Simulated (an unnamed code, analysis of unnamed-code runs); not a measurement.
**monolayer SnSe2 with Sn_Se**

We look for the structure, spin, formation energy and gap states of neutral Sn_Se in monolayer SnSe2. Model: a cell of 27 host atoms with 1 Se taken out and 1 Sn put in.

Program: the unnamed code. Level of theory: plane-wave PAW DFT, PBEsol and LDA; supercells relaxed in a periodic cell with vacuum, the primitive cell and the final single points with the Coulomb interaction cut along the normal. Results are calculated unless marked as measured.

## (1) Set-up

The cell holds 27 atoms: 10 Sn and 17 Se. Cell: a = 11.412 Å, b = 11.412 Å, c = 33.000 Å, α = 90.0°, β = 90.0°, γ = 120.0°. It derives from SnSe2 (SnSe2 monolayer (from P-3m1)), repeated 3×3×1. Vacuum lies along c. Nearest the centre at fractional (0.556, 0.444, 0.452): Sn15 at 0.00 Å, Sn22 at 2.71 Å, Sn10 at 2.71 Å, Sn13 at 2.71 Å, Se24 at 3.80 Å, Se12 at 3.80 Å, Se27 at 3.80 Å, Se3 at 3.80 Å.

Structure file:

```xyz
27
Lattice="11.4121 0.0000 0.0000 -5.7060 9.8832 0.0000 0.0000 0.0000 33.0000" Properties=species:S:1:pos:R:3
Sn    0.0000    2.1963   16.5000
Se    0.0000    0.0000   18.0865
Se    1.9020    1.0981   14.9135
Sn   -1.9020    5.4906   16.5000
Se   -1.9020    3.2944   18.0865
Se    0.0000    4.3925   14.9135
Sn   -3.8040    8.7850   16.5000
Se   -3.8040    6.5888   18.0865
Se   -1.9020    7.6869   14.9135
Sn    3.8040    2.1963   16.5000
Se    3.8040    0.0000   18.0865
Se    5.7060    1.0981   14.9135
Sn    1.9020    5.4906   16.5000
Se    1.9020    3.2944   18.0865
Sn    3.8040    4.3925   14.9135
Sn    0.0000    8.7850   16.5000
Se    0.0000    6.5888   18.0865
Se    1.9020    7.6869   14.9135
Sn    7.6081    2.1963   16.5000
Se    7.6081    0.0000   18.0865
Se    9.5101    1.0981   14.9135
Sn    5.7060    5.4906   16.5000
Se    5.7060    3.2944   18.0865
Se    7.6081    4.3925   14.9135
Sn    3.8040    8.7850   16.5000
Se    3.8040    6.5888   18.0865
Se    5.7060    7.6869   14.9135
```

The cell's shortest repeat is 11.4 Å.

## (2) The perfect sheet

One layer is cut from the bulk crystal and relaxed, atoms and in-plane cell, with the Coulomb interaction cut along the normal so that the layer doesn't feel its images.

Contents of cell/input.yaml:

```yaml
crystal:
  lattice:
    - [3.811, 0.0, 0.0]
    - [-1.9055, 3.300423, 0.0]
    - [0.0, 0.0, 27.055728]
  atoms:
    - { symbol: Sn, position: [0.3333333, 0.6666667, 0.5] }
    - { symbol: Se, position: [0.0, 0.0, 0.556471] }
    - { symbol: Se, position: [0.6666667, 0.3333333, 0.443529] }
  periodic: [true, true, false]
basis:
  ecutwfc: 420
  xc_grid: 2
hamiltonian:
  xc: pbesol
kpoints:
  mp_grid: { grid: [10, 10, 1] }
scf:
  occupations: { method: fermi_dirac, width: 0.02 }
  max_iter: 100
relax:
  f_tol: 0.005
  max_steps: 60
  cell: {}
output:
  forces: true
checkpoint:
  write: "../cell.run"
  compress: false
  write_wavefunctions: false
  write_every: 100000
```

Command:

```sh
$ dft run input.yaml --threads 4 --pin off --max-ram 10362MiB --backend cpu --events-out ev --progress --plain --runs-dir out
```

Numbers of over 12 decimals in the logs are rounded to 6 here.

The log of the run:

```text
[... repeated set-up lines and file paths are left out, and long positions are rounded to six places ...]
Warning: crystal.periodic: the lattice vector that does not repeat stood 0.000° off the slab's normal, 27.056 Å along it as the deck builds it. [...]
crystal.periodic: the lattice vector that does not repeat stood 0.000° off the slab's normal, 27.056 Å along it as the deck builds it. [...]
Engine: dft, aarch64-unknown-linux-gnu
Pseudopotentials: kind: paw
Pseudopotential: Sn, paw, valence charge 14, recommended cutoff 420 eV (normal), Sn.paw
Pseudopotential: Se, paw, valence charge 16, recommended cutoff 420 eV (normal), Se.paw
Functional definition: PBEsol
  exchange = pbesol_x
  correlation = pbesol_c
Crystal: 3 atoms, lattice volume = 376.224 Å³
Basis set: ecut = 420 eV, 7335 PW (Γ), exchange–correlation on 54×54×400 points (8 copies of the dense FFT grid, shifted against one another)
Bands: 28, of which v1, the nominal top of the filled ones, is band 23 counted from 1 (22 counted from 0)
Symmetry: 12 space group operations
Space group: P-3m1 (ITA 164), of the structure as read, at distance tolerance 7.2e-5 Å
k-points: 14 of 100
Non-local potential: Sn, projectors of the file, l = 0: 2, l = 1: 2, l = 2: 2, l = 3: 2
Non-local potential: Se, projectors of the file, l = 0: 2, l = 1: 2, l = 2: 3, l = 3: 1
PAW form: soft (Blöchl's): semilocal exchange-correlation on the pseudo side does not see the compensation charge
PAW frozen core: Sn, regenerated for the run's functional, and the local potential with it (the file was generated under x = pbe(κ = 0.804, μ = 0.219515), c = pbe(β = 0.066725))
PAW frozen core: Se, regenerated for the run's functional, and the local potential with it (the file was generated under x = pbe(κ = 0.804, μ = 0.219515), c = pbe(β = 0.066725))
PAW one-centre angular grid: Sn, 590 points (default); XC on 64 Gauss nodes
PAW one-centre angular grid: Se, 590 points (default); XC on 64 Gauss nodes
Initial density: superposition of atomic densities (neutral atoms: chi_scale 0, normalization atom), corrected by the library's trained network
Initial wavefunctions: pseudopotential atomic-orbital guess
Functional: x = pbesol(κ = 0.804, μ = 0.123457), c = pbesol(β = 0.046)
SCF iter   1: F=—  HF=-16799.133301 eV  |F-HF|=—  |Δ(HF+E_count)|=         —  Δρ=1.27e-3  dr2=6.40e-3  ethr=1.77e-3  ⟨swp⟩=15.5  Hψ=2813  notcnv=0
preconditioner: auto → Resta (q_TF=auto, 1.922 Å⁻¹)  ε∞=1.6  [insulator: Δε(μ)=0.900 eV  Ē_g=9.882 eV  σ=0.020 eV  W_gap=1.00  n_scr=36 (ndim 8)  ℏωp=7.7 eV  f_vac=0.776  D(μ)=0.00/eV (n_scr^D=0)  ε∞_Penn≈1.6  vacuum switching on, ρ_ref=7.1e-3 e/Å³]
[...]
relax step   1: F+E_penalty+E_count = -16799.13015373 eV  Δ(F+E_penalty+E_count) = +0.000e0 eV  max|allowed force component| = 5.671e-1 eV/Å  Δτ_max = 0.0000 Å  P = +0.811 N/m  Ω = 376.224 Å³  fix = [c, alpha, beta]  reactions: c +0.000 N/m  (6 SCF iters, dr2 threshold 1.00e-7 eV, accepted)
[...]
relax step   2: F+E_penalty+E_count = -16799.00543365 eV  Δ(F+E_penalty+E_count) = +1.247e-1 eV  max|allowed force component| = 1.160e0 eV/Å  Δτ_max = 0.1943 Å  P = -1.111 N/m  Ω = 370.382 Å³  energy of the carried Pulay correction = +3.147e-4 eV  fix = [c, alpha, beta]  (7 SCF iters, dr2 threshold 3.00e-7 eV, rejected (line search))
[...]
relax step   5: F+E_penalty+E_count = -16799.16190622 eV  Δ(F+E_penalty+E_count) = +6.825e-5 eV  max|allowed force component| = 2.484e-3 eV/Å  Δτ_max = 0.0000 Å  P = -0.046 N/m  Ω = 374.849 Å³  fix = [c, alpha, beta]  reactions: c -0.000 N/m  stress off target by 4.58e-2 N/m on what of the cell is left free  SCF on the basis re-selected at this cell (its energy is not comparable with the rows above)  (6 SCF iters)
basis re-selected at this cell: Δ(F+E_penalty+E_count) = +6.825e-5 eV, ΔP = -0.002 N/m vs the last step (what re-selecting the basis moved, of the pressure what is left beyond the Pulay correction that the steps carried, after the strain that the cell walked [...]
SCF converged after 6 iterations
Free energy (F): -16799.161906 eV
Harris-Foulkes:  -16799.161906 eV  (|F-HF|=1.46e-11)
Internal energy: -16799.161906 eV  (E = F + TS)
E sigma→0 (E₀):  -16799.161906 eV
Fermi energy:    -5.607273 eV
--- Per-component energies (eV) ---
  E_band       = -1501.586597
  E_kinetic    = 424.920226
  E_local      = -95244.984131  (includes V_loc(G=0)·N_el)
  E_nonlocal   = -1214.530360
  E_hartree    = 47375.409207
  E_xc         = -584.265316
  E_vxc        = -291.305454  (∫ρ·V_xc dr)
  E_paw        = -7805.531926  (= ΣΔE_a)
  E_vpaw       = 73.495729  (= ΣTr[D̂ρ^β])
  E_aug_tail   = -0.001236  (compensation charges beyond the density's cutoff)
  E_ewald      = 40247.519889
  E_core_change = 2.301741  (= ΣΔE_core)
  E_smearing   = -0.000000  (= −TS)
  E_closure    = 0.000000  (closes the sum)
  Σ components = -16799.161906   (vs F -16799.161906, Δ=0.00e0)
--- Forces (eV/Å), atoms counted from 1 ---
  atom   1  Sn    -0.00000000     0.00000000     0.00000000
  atom   2  Se    -0.00000000    -0.00000000    -0.00248435
  atom   3  Se     0.00000000     0.00000000     0.00248435
  max |Σ_I F_I| component: 9.25e-18 eV/Å
--- 2D stress c σ (N/m, compression-positive) ---
       -0.045823       0.000000      -0.000000
        0.000000      -0.045823      -0.000000
       -0.000000      -0.000000      -0.000000
  P = ½ c Tr σ = -0.0458 N/m
--- Relaxed structure (4 steps of the walk, 3 accepted, 1 SCFs on fresh bases) ---
  F+E_penalty+E_count = -16799.16190622 eV   max|allowed force component| = 2.484e-3 eV/Å   (the final SCF, on the basis selected at the relaxed cell)
  cell:  # Å, volume = 374.8493 Å³
    - [3.804033, 0.0, 0]
    - [-1.902016, 3.294389, 0]
    - [0, 0, 29.911456]
  atoms:
    - { symbol: Sn, position: [0.333333, 0.666667, 0.452264] }
    - { symbol: Se, position: [5.689714654355675e-19, 0, 0.505302] }
    - { symbol: Se, position: [0.666667, 0.333333, 0.399225] }
```

The job ended after 11 s (4 threads of Arm Neoverse V1, shared host; peak memory 0.73 GiB).

The in-plane vectors went from 3.811 and 3.811 Å, as in the bulk, to 3.804 and 3.804 Å; the layer is 3.17 Å thick between its outer atoms.

## (3) Does the sheet stay flat and symmetric?

The defect-free supercell is relaxed from atoms displaced by 0.08 Å at random. A buckling or a charge-density wave of the sheet itself would otherwise be counted to the defect.

Contents of pristine.relax/input.yaml:

```yaml
crystal:
  lattice:
    - [11.4120981384, 0.0, 0.0]
    - [-5.7060490692, 9.8831668984, 0.0]
    - [0.0, 0.0, 15.0]
  atoms:
    - { symbol: Sn, position: [0.1111111111, 0.2222222222, 0.5] }
    - { symbol: Se, position: [0.0, 0.0, 0.6057637537] }
    - { symbol: Se, position: [0.2222222222, 0.1111111111, 0.3942362463] }
    - { symbol: Sn, position: [0.1111111111, 0.5555555556, 0.5] }
[... 17 atom lines left out ...]
    - { symbol: Sn, position: [0.7777777778, 0.5555555556, 0.5] }
    - { symbol: Se, position: [0.6666666667, 0.3333333333, 0.6057637537] }
    - { symbol: Se, position: [0.8888888889, 0.4444444444, 0.3942362463] }
    - { symbol: Sn, position: [0.7777777778, 0.8888888889, 0.5] }
    - { symbol: Se, position: [0.6666666667, 0.6666666667, 0.6057637537] }
    - { symbol: Se, position: [0.8888888889, 0.7777777778, 0.3942362463] }
basis:
  ecutwfc: 420
  xc_grid: 2
hamiltonian:
  xc: pbesol
kpoints:
  mp_grid: { grid: [2, 2, 1] }
scf:
  occupations: { method: fermi_dirac, width: 0.01 }
  max_iter: 100
output:
  forces: true
relax:
  f_tol: 0.015
  max_steps: 100
  random_displacement: { amplitude: 0.08, seed: 4733 }
```

The log of the run:

```text
[...]
Crystal: 27 atoms, lattice volume = 1691.815 Å³
Basis set: ecut = 420 eV, 33069 PW (Γ), exchange–correlation on 160×160×216 points (8 copies of the dense FFT grid, shifted against one another)
Bands: 249, of which v1, the nominal top of the filled ones, is band 207 counted from 1 (206 counted from 0)
Symmetry: 1 space group operations
k-points: 4
[...]
SCF iter   1: F=—  HF=-151191.706283 eV  |F-HF|=—  |Δ(HF+E_count)|=         —  Δρ=1.67e-3  dr2=5.71e-2  ethr=1.77e-3  ⟨swp⟩=7.5  Hψ=3980  notcnv=0  defer=56
[...]
SCF iter   7: F=-151191.687374 eV  HF=-151191.687375 eV  |F-HF|=6.30e-7  |Δ(HF+E_count)|=   1.11e-6  Δρ=1.11e-5  dr2=3.13e-6  ethr=1.36e-9  ⟨swp⟩=4.2  Hψ=2999  notcnv=0
SCF 1 converged in 7 iterations: F = -151191.687374 eV  dr2 = 3.13e-6
[...]
- { symbol: Sn, position: [0.111664, 0.554129, 0.500349] }
    - { symbol: Se, position: [0.000580, 0.331970, 0.606111] }
    - { symbol: Se, position: [0.222720, 0.442941, 0.394703] }
    - { symbol: Sn, position: [0.111655, 0.887452, 0.500399] }
    - { symbol: Se, position: [0.000580, 0.665231, 0.606071] }
    - { symbol: Se, position: [0.222701, 0.776327, 0.394640] }
    - { symbol: Sn, position: [0.444983, 0.220792, 0.500380] }
    - { symbol: Se, position: [0.333913, -0.001453, 0.606020] }
    - { symbol: Se, position: [0.556160, 0.109750, 0.394679] }
    - { symbol: Sn, position: [0.444971, 0.554107, 0.500355] }
[...]
- { symbol: Sn, position: [0.444992, 0.887461, 0.500252] }
[...]
- { symbol: Sn, position: [0.778332, 0.220788, 0.500448] }
[...]
- { symbol: Sn, position: [0.778329, 0.554126, 0.500417] }
    - { symbol: Se, position: [0.667187, 0.331897, 0.606088] }
    - { symbol: Se, position: [0.889388, 0.442981, 0.394725] }
    - { symbol: Sn, position: [0.778319, 0.887457, 0.500536] }
    - { symbol: Se, position: [0.667131, 0.665147, 0.606111] }
    - { symbol: Se, position: [0.889406, 0.776383, 0.394774] }
[key lines of the parts left out:]
SCF converged after 7 iterations
Free energy (F): -151192.336783 eV
Fermi energy:    0.104598 eV
```

Elapsed: 2.1 min, on 4 threads; peak memory 6.7 GiB; 8.3 min of CPU time.

At a 2×2×1 Γ-centred mesh the symmetric supercell lies within 5 meV an atom of the primitive cell's dense mesh.

It returns to the energy of the symmetric cell, so the symmetric sheet is kept as the host.

## (4) Band edges against the vacuum level

With the interaction cut along the normal, the potential far from the sheet is the zero of energy, so band edges and defect states of different cells share one scale, as long as a cell has no dipole along the normal.

Contents of host/input.yaml:

```yaml
crystal:
  lattice:
    - [3.8040327128, 0.0, 0.0]
    - [-1.9020163564, 3.2943889661, 0.0]
    - [0.0, 0.0, 33.0]
  atoms:
    - { symbol: Sn, position: [0.3333333333, 0.6666666667, 0.5] }
    - { symbol: Se, position: [0.0, 0.0, 0.5480744335] }
    - { symbol: Se, position: [0.6666666667, 0.3333333333, 0.4519255665] }
  periodic: [true, true, false]
basis:
  ecutwfc: 420
  xc_grid: 2
hamiltonian:
  xc: pbesol
kpoints:
  mp_grid: { grid: [6, 6, 1] }
  band_path: { path: [VBM, CBM], npoints: 1 }
scf:
  occupations: { method: fixed }
  max_iter: 100
output:
  forces: true
  eigenvalues: true
  write_potential: true
  volumetric_format: npy
```

The log of the run:

```text
[...]
Crystal: 3 atoms, lattice volume = 413.555 Å³
Basis set: ecut = 420 eV, 8103 PW (Γ), exchange–correlation on 54×54×450 points (8 copies of the dense FFT grid, shifted against one another)
Bands: 28, of which v1, the nominal top of the filled ones, is band 23 counted from 1 (22 counted from 0)
Symmetry: 12 space group operations
[...]
k-points: 7 of 36
[...]
SCF iter   1: F=—  HF=-16799.152339 eV  |F-HF|=—  |Δ(HF+E_count)|=         —  Δρ=1.13e-3  dr2=5.39e-3  ethr=1.77e-3  ⟨swp⟩=7.6  Hψ=862  notcnv=0  defer=19
[...]
SCF iter   6: F=-16799.148517 eV  HF=-16799.148517 eV  |F-HF|=2.37e-7  |Δ(HF+E_count)|=   5.80e-7  Δρ=3.23e-6  dr2=4.10e-8  ethr=2.17e-10  ⟨swp⟩=31.7  Hψ=2483  notcnv=0
SCF 1 converged in 6 iterations: F = -16799.148517 eV  dr2 = 4.10e-8
[...]
NSCF: frozen V_eff on 7 k-points
[...]
WARN: The output density's exchange-correlation potential varies sharply where the density is thin. Do not read a vacuum level from v_tot or v_xc, or from such a field of the output density. [...]
SCF converged after 6 iterations
Free energy (F): -16799.148517 eV
[...]
Internal energy: -16799.148517 eV  (E = F + TS)
E sigma→0 (E₀):  -16799.148517 eV
Fermi energy:    -5.991872 eV
[...]
--- Forces (eV/Å), atoms counted from 1 ---
  atom   1  Sn     0.00000000    -0.00000000     0.00000000
  atom   2  Se     0.00000000     0.00000000    -0.01181817
  atom   3  Se    -0.00000000    -0.00000000     0.01181817
  max |Σ_I F_I| component: 4.63e-18 eV/Å
--- Band table (eV; the first three rows and the last of 7) ---
[...]
[... further k-points left out ...]
  ° read free of the cell's end (the report's vacuum.weakly_bound_levels)
```

The job ended after 5.6 s (4 threads; peak memory 0.72 GiB).

The band edges were searched for over the zone, on the density of this mesh. The valence top lies 5.98 eV and the conduction bottom 5.24 eV below the vacuum level: a gap of 0.74 eV.

[end of part 1 of 3]

[Logs are printed without paths, hosts, clocks, repeated set-up lines and the standing remarks that a program may print on its own settings, such as how far it seeks lower states.]

[Hosts, paths, dates, database ids (printed as entryN), source tags and the programs' standing remarks are cut or masked in the printed files.]

[Maps of the electrostatic potential energy from the unnamed code leave out the sawtooth potential of an applied field or a dipole correction, so their vacuum need not be flat.]
